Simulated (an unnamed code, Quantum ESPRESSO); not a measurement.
# Mode couplings of MgTl in the Bh ordering in a second program, part 3 of 4

Each step names its level of theory.

So far, highest frequency, solved or plainly interpolated (cm⁻¹): step 4 (phonons and couplings with ph.x: Fermi–Dirac smearing of …) 189. The relaxed cell has a = 3.466, c = 4.992 Å (conventional setting).

The structure was built from a prototype and need not be the compound's stable phase.

## Step 5: Electron–phonon run: Fermi–Dirac smearing of 0.1 eV

The cheapest meshes give a first estimate and the cost of a run.

This step: DFT PBE, scalar-relativistic, plane waves, PAW (unnamed code).

The input, input.yaml:

```yaml
crystal:
  lattice:
    - [3.465702475, 3.0098e-06, 0.0]
    - [-1.7328538441, 3.0013848804, 0.0]
    - [0.0, 0.0, 4.991987394]
  atoms:
    - { symbol: Mg, position: [0.3333333333, 0.6666666667, 0.25] }
    - { symbol: Tl, position: [0.6666666667, 0.3333333333, 0.75] }
kpoints:
  mp_grid: { grid: [6, 6, 4] }
hamiltonian:
  xc: pbe
scf:
  occupations: { method: fermi_dirac, width: 0.1 }
output:
  eigenvalues: true
phonons:
  method: dfpt
  qmesh: [2, 2, 2]
  temperatures: { t_max: 1000, t_step: 50 }
  qpath:
    path:
      - [[0.0, 0.0, 0.0], [0.5, 0.0, 0.0], [0.33333333, 0.33333333, 0.0], [0.0, 0.0, 0.0], [0.0, 0.0, 0.5], [0.5, 0.0, 0.5], [0.33333333, 0.33333333, 0.5], [0.0, 0.0, 0.5]]
      - [[0.5, 0.0, 0.5], [0.5, 0.0, 0.0]]
      - [[0.33333333, 0.33333333, 0.5], [0.33333333, 0.33333333, 0.0]]
    npoints: 10
  electrical_resistivity:
    mesh: [8, 8, 8]
    temperatures: [20.0, 50.0, 77.0, 100.0, 150.0, 200.0, 300.0, 400.0, 600.0, 800.0]
  electron_occupations: "off"
```

On the command line:

```bash
$ dft run input.yaml --threads 4 --pin off --max-ram 8192MiB --backend cpu --events-out ev --progress --plain --runs-dir out
```

Numbers of over 12 decimals in the logs are rounded to 6 here.

The log of the run:

```text
[...]
Crystal: 2 atoms, lattice volume = 51.926 Å³
Basis set: ecut = 420 eV, 1031 PW (Γ), exchange–correlation on 48×48×72 points (8 copies of the dense FFT grid, shifted against one another)
Bands: 16, of which v1, the nominal top of the filled ones, is band 12 counted from 1 (11 counted from 0)
Symmetry: 12 space group operations
k-points: 21 of 144 (time reversal used)
[...]
SCF iter   1: F=—  HF=-13368.061437 eV  |F-HF|=—  |Δ(HF+E_count)|=         —  Δρ=1.50e-3  dr2=1.84e-3  ethr=1.77e-3  ⟨swp⟩=5.5  Hψ=1698  notcnv=0
[...]
SCF iter   9: F=-13368.060126 eV  HF=-13368.060126 eV  |F-HF|=9.09e-12  |Δ(HF+E_count)|=  1.20e-10  Δρ=1.41e-7  dr2=6.37e-12  ethr=1.00e-12  ⟨swp⟩=4.6  Hψ=1623  notcnv=0
SCF 1 converged in 9 iterations: F = -13368.060126 eV  dr2 = 6.37e-12
[...]
phonons: the bands overlap, so this run is a metal and interpolates without the dipole-dipole term. If the crystal is really an insulator or semiconductor, its LO-TO splitting is missing
NSCF: frozen V_eff on 21 k-points
WARN: eigensolver did not converge in 2 slots of this pass, the one above among them; of largest residual over every band (k=20): 1 band(s) unlocked (lowest unlocked band 15, counted from 0; max residual 5.30e-6 eV among the unlocked bands, 5.30e-6 eV over every band); of lowest unlocked band (k=17): band 15
[...]
DFPT response loops at q = (0, 0, 0) (fractional): preconditioner auto → Kerker (q_TF=auto, 2.382 Å⁻¹) (partly filled bands, converged f_vac=0.000); β = 1.00, the filter's whole step (`scf.mixing.beta` (0.50) is not read by the response loops under this deck's `scf.mixing.preconditioner`; to damp them name `kerker` or `kerker_dos`, under which they read `scf.mixing.beta`, and type it under 1.00, their step now; both keys bind the ground state too); Broyden in place of MSR1
[...]
SCF iter   1: F=—  HF=-13368.061437 eV  |F-HF|=—  |Δ(HF+E_count)|=         —  Δρ=1.50e-3  dr2=1.84e-3  ethr=1.77e-3  ⟨swp⟩=5.5  Hψ=1698  notcnv=0
[...]
SCF iter   9: F=-13368.060126 eV  HF=-13368.060126 eV  |F-HF|=1.46e-11  |Δ(HF+E_count)|=  1.20e-10  Δρ=1.41e-7  dr2=6.35e-12  ethr=1.00e-12  ⟨swp⟩=1.5  Hψ=1032  notcnv=0
SCF 2 converged in 9 iterations: F = -13368.060126 eV  dr2 = 6.35e-12
[...]
SCF converged after 9 iterations
Free energy (F): -13368.060126 eV
[...]
Internal energy: -13368.032074 eV  (E = F + TS)
E sigma→0 (E₀):  -13368.046100 eV
Entropy (-TS):   -0.028052 eV (-14.026 meV/atom)
Fermi energy:    8.149149 eV
[...]
--- Band table (eV; the first three rows and the last of 21) ---
  k-point 0: bands = [... 8 lower, -3.0272, -0.9187, 6.4383, 6.9829, 15.8938, 15.8938, 17.9195, 18.2945]
  k-point 1: bands = [... 8 lower, -3.0293, -0.6454, 4.0142, 10.2401, 16.3028, 16.3028, 17.7539, 18.3277]
  k-point 2: bands = [... 8 lower, -3.0313, -0.2637, 2.8128, 13.8059, 14.9757, 17.0014, 17.0014, 18.3393]
  k-point 20: bands = [... 8 lower, -3.0492, 3.9062, 7.5158, 7.5579, 8.1055, 9.2091, 9.5496, 18.6585]
--- Phonons (Γ-DFPT): 4 representative perturbations + reference (Σ response iterations 15) ---
  ASR residual: 1.868e-4 → 0.000e0 eV/Å²; symmetrization residual: 4.609e-7 eV/Å²
  ASR residual per site (eV/Å²): 1.87e-4 1.93e-5
  Γ frequencies (cm⁻¹): 0.00 0.00 0.00 80.60 80.60 185.53
--- Phonons (arbitrary-q DFPT): 4 irreducible q on the 2×2×2 mesh ---
  q = [0.0000, 0.0000, 0.0000] (star 1, of the zone-centre solve; hermiticity 3.35e-7, symmetrization 4.33e-9): -0.00 -0.00 0.00 80.60 80.60 185.53
  q = [0.0000, 0.0000, -0.5000] (star 1, 4 solved perturbations in 162 linear systems a pass and spin channel, the states on 60 of 144 k-point pairs; hermiticity 7.09e-8, symmetrization 2.69e-8): 30.88 30.88 61.86 74.19 74.19 157.85
[...]
sum rule: each row above includes the acoustic sum rule's correction from the zone centre's row sums; it moved no ω² by more than (1.45 cm⁻¹)²
  mesh force constants: q→R imaginary residual 8.60e-18; ASR residual 1.868e-4 → 0.000e0 eV/Å²; symmetrization residual 1.332e-15 eV/Å²
  interpolated dispersion: 93 rows × 6 modes
  density of states and harmonic sums: on the 20×20×14 q-mesh, interpolated from the force constants of a 2×2×2 supercell (no non-analytic term)
  largest difference from the sums on the solved wave vectors: F 1.04e-1 eV, S 1.36e-4 and C_V 3.23e-5 eV/K
  zero-point energy: 0.034399 eV/cell   skipped modes (ω ≤ 0): 3   left out of the sums: 8.93e-5 of the cell's modes: C_V's classical limit lies that fraction below 3 k_B per atom; for a crystal, a wire or a layer, F and S can be off by more, and a phonons.interpolated_qmesh denser along its periods is the remedy for the sampling
--- Electrical resistivity: potentials and phonons of a 2×2×2 supercell ---
  scattering by harmonic phonons alone, with no dipole-dipole term; scattering by other electrons, impurities, surfaces and spin disorder is left out, and so is spin–orbit coupling
  the resistivity is that of a variational response, whose dependence on the energy is improved iteratively
  at the Fermi level of each mesh (of a tensor a third of its trace):
           mesh   spin    states/(eV spin)  plasma energy (eV)         λ      λ_tr    ħω_log (meV)
          8×8×8                     0.4212              8.0419    0.6471    0.5447           7.113
          4×4×4                     0.4240              6.0282    0.6335    0.5708           7.503
  resistivity on the deck's mesh, µΩ·cm:
     T (K)       trace/3  mesh converged            xx            yy            zz    lowest order   relaxation time
     20.00     2.1000e-1              no     2.2119e-1     2.2119e-1     1.8763e-1       2.4589e-1         2.3570e-1
     50.00      1.1963e0              no      1.2402e0      1.2402e0      1.1084e0        1.2398e0          1.3564e0
     77.00      2.1863e0              no      2.2547e0      2.2547e0      2.0495e0        2.2269e0          2.5103e0
    100.00      3.0268e0              no      3.1132e0      3.1132e0      2.8540e0        3.0649e0          3.4951e0
    150.00      4.8090e0              no      4.9325e0      4.9325e0      4.5619e0        4.8485e0          5.5809e0
    200.00      6.5497e0              no      6.7097e0      6.7097e0      6.2297e0        6.5966e0          7.6144e0
    300.00      9.9791e0              no      1.0209e1      1.0209e1      9.5192e0        1.0048e1          1.1615e1
    400.00      1.3387e1              no      1.3681e1      1.3681e1      1.2800e1        1.3485e1          1.5585e1
    600.00      2.0227e1              no      2.0632e1      2.0632e1      1.9416e1        2.0400e1          2.3535e1
    800.00      2.7122e1              no      2.7636e1      2.7636e1      2.6093e1        2.7394e1          3.1525e1
  mean free path at 20 K (of a tensor a third of its trace): 545 nm by what each carries, 473 by the Fermi surface alone
  Hall coefficient in a weak field at 20 K (a third of the trace): -2.558e-11 m³/C (how far it moves between the two finest meshes is not known); by each state's relaxation time: -4.760e-11 m³/C; by a constant relaxation time: -3.781e-11 m³/C
[...]
the resistivity times a path that all electrons share, by the Fermi surface of the deck's mesh alone (a third of the trace): 9.848e-16 Ω·m²
  not converged in the mesh (λ; λ_tr; the resistivity at 20 K by 316.19 %; the resistivity at 50 K by 318.43 %; the resistivity at 77 K by 348.75 %; the resistivity at 100 K by 334.84 %; the resistivity at 150 K by 342.75 %; the resistivity at 200 K by 307.33 %; the resistivity at 300 K by 289.04 %; the resistivity at 400 K by 268.33 %; the resistivity at 600 K by 237.09 %; the resistivity at 800 K by 214.24 %): betw [...]
  vibrations of 8 cells: unjudged by the run; compare a larger repeat
  the changes of the potential over all sites missed a rigid shift's by 0.00 % (the site terms' by 0.09 %)
  between the force constants' wavevectors the phonons are obtained by Fourier interpolation alone: phonons.electron_occupations is off
```

The job ended after 38 s (4 threads of Arm Neoverse V1, shared host; peak memory 0.74 GiB; 2.4 min of CPU time).

Reading the cycles: dr2 is the Hartree energy of the density residual (eV), the measure of convergence; HF is the Harris–Foulkes estimate of the energy, which meets the free energy F at convergence.

Numbers from this step:

| Item | Value |
| --- | --- |
| zero point energy | 0.03440 eV/cell |
| share of imaginary modes in the plain interpolation between solved wavevectors | 0 |
| highest frequency, solved or plainly interpolated | 185.5 cm⁻¹ |
| Debye temperature (second moment) | 195 K |
| resistivity at 300 K | 9.979 μΩ cm, mean of the axes |
| coupling constant λ | 0.6471 |
| density of states at the Fermi level | 0.4212 states/eV a spin and cell |
| log mean phonon energy ħω_log | 7.113 meV |
| transport coupling constant λ_tr | 0.5591, 0.5591, 0.5158 (xx, yy, zz) |
| Drude plasma energy | 8.05, 8.05, 8.027 eV (xx, yy, zz) |
| resistivity times mean free path | 9.689, 9.689, 10.17 × 10⁻¹⁶ Ω m² (xx, yy, zz) |
| second-moment phonon energy ħω₂ | 10.48 meV, from the broadened α²F curve |
| coupling λ by branch | 0.191, 0.162, 0.105, 0.0437, 0.1, 0.0453 (branches by rank of frequency) |

Solved on the 2×2×2 mesh alone; all other wavevectors are interpolated. The phonon branches at the labelled points (cm⁻¹):

```
    point  branch 1  branch 2  branch 3  branch 4  branch 5  branch 6
        Γ         0         0         0        81        81       186
  halfway        28        35        55       101       116       175
        M        39        55        76       118       142       162
  halfway        50        58        73       125       141       160
        K        61        63        67       135       137       158
  halfway        36        40        58       108       121       172
        Γ         0         0         0        81        81       186
  halfway        21        21        40        78        78       173
        A        31        31        62        74        74       158
  halfway        39        47        51        92       130       164
        L        45        46        65       106       165       171
  halfway        39        47        66       122       160       171
        H        36        49        68       142       150       172
  halfway        41        44        55       101       137       166
        A        31        31        62        74        74       158
jump to L        45        46        65       106       165       171
  halfway        42        47        72       113       154       167
        M        39        55        76       118       142       162
jump to H        36        49        68       142       150       172
  halfway        49        58        65       139       143       165
        K        61        63        67       135       137       158
```

The phonon branches as a text plot (rows in cm⁻¹):

```
    182 |***               *****
    174 |   **           **     *        ********       *    *
    166 |     **       **        *   *******     ****   ****  *
    158 |       *******           ***   *   **       *** *  *  **
    151 |                                     ****        *  *
    143 |       ****                   *      *   *        ****
    135 |     **    ****                     * *   *          ***
    128 |    *     *  * *             *         *   *
    120 |       ***    * *           *      *    *         **
    112 |   * **        * *                *      *  *   **
    104 |   **           *              ***        *    *
     97 |  *              **           *            *
     89 | **               **       ***              *
     81 |**                  ****  **                 *
     73 |      *****             ***                  ** ****
     66 |    **     *****         *     **********     **    ****
     58 |   *   *******  *         **  *          **  *     * ***
     50 |     **   *   ** *      *   **     *****   **    ** **
     43 |    *  ***     ** *    *    ********    *** *  *****
     35 |  *****         **        ***       ****   ***      *
     27 | * *             ***  * **                    *
     19 |  *               **   *
     12 |**                 ****
      4 |*                   **
         Γ      M    K        Γ   A       L   H       A|L  M|H  K
```

The Eliashberg function α²F has structure finer than the step of the table below, so its rows give means over 1 meV, whole bins alone (the curve runs from 0.09 to 22.9 meV). Peaks (meV: height): α²F 5.1: 0.395, 8.2: 0.295, 17.3: 0.326, 20.9: 0.523; α²F tr 5.1: 0.370, 8.2: 0.280, 17.5: 0.207, 20.9: 0.453.

Table of Eliashberg function α²F by phonon energy; means over each step:

```
phonon energy (meV)      α²F   α²F tr
                  1  0.00123   6.5e-4
                  2   0.0206   0.0124
                  3   0.0630   0.0487
                  4    0.149    0.134
                  5    0.326    0.304
                  6    0.254    0.228
                  7    0.144    0.127
                  8    0.181    0.173
                  9   0.0862   0.0793
                 10  0.00872  0.00840
                 11   0.0274   0.0225
                 12   0.0442   0.0355
                 13   0.0711   0.0574
                 14    0.113   0.0882
                 15    0.135   0.0975
                 16    0.160    0.106
                 17    0.207    0.133
                 18    0.213    0.139
                 19    0.132   0.0895
                 20    0.143    0.109
                 21    0.315    0.263
                 22   0.0394   0.0308
```

Resistivity, by row:

```
T (K)  ρ_xx (μΩ cm)    ρ_yy    ρ_zz  ρ by Ziman's lowest order, mean  ρ by relaxation times, mean  within 2 % of the coarser mesh
   20        0.2212  0.2212  0.1876                           0.2459                       0.2357                              no
   50          1.24    1.24   1.108                             1.24                        1.356                              no
   77         2.255   2.255   2.049                            2.227                         2.51                              no
  100         3.113   3.113   2.854                            3.065                        3.495                              no
  150         4.933   4.932   4.562                            4.849                        5.581                              no
  200          6.71    6.71    6.23                            6.597                        7.614                              no
  300         10.21   10.21   9.519                            10.05                        11.61                              no
  400         13.68   13.68    12.8                            13.48                        15.59                              no
  600         20.63   20.63   19.42                             20.4                        23.53                              no
  800         27.64   27.64   26.09                            27.39                        31.53                              no
```

(Part 3 of 4 ends here.)

[Logs are printed without paths, hosts, clocks, repeated set-up lines and the standing remarks that a program may print on its own settings, such as how far it seeks lower states.]

[Hosts, paths, dates, database ids (printed as entryN), source tags and the programs' standing remarks are cut or masked in the printed files.]

[This study's Quantum ESPRESSO runs used version 7.5.]
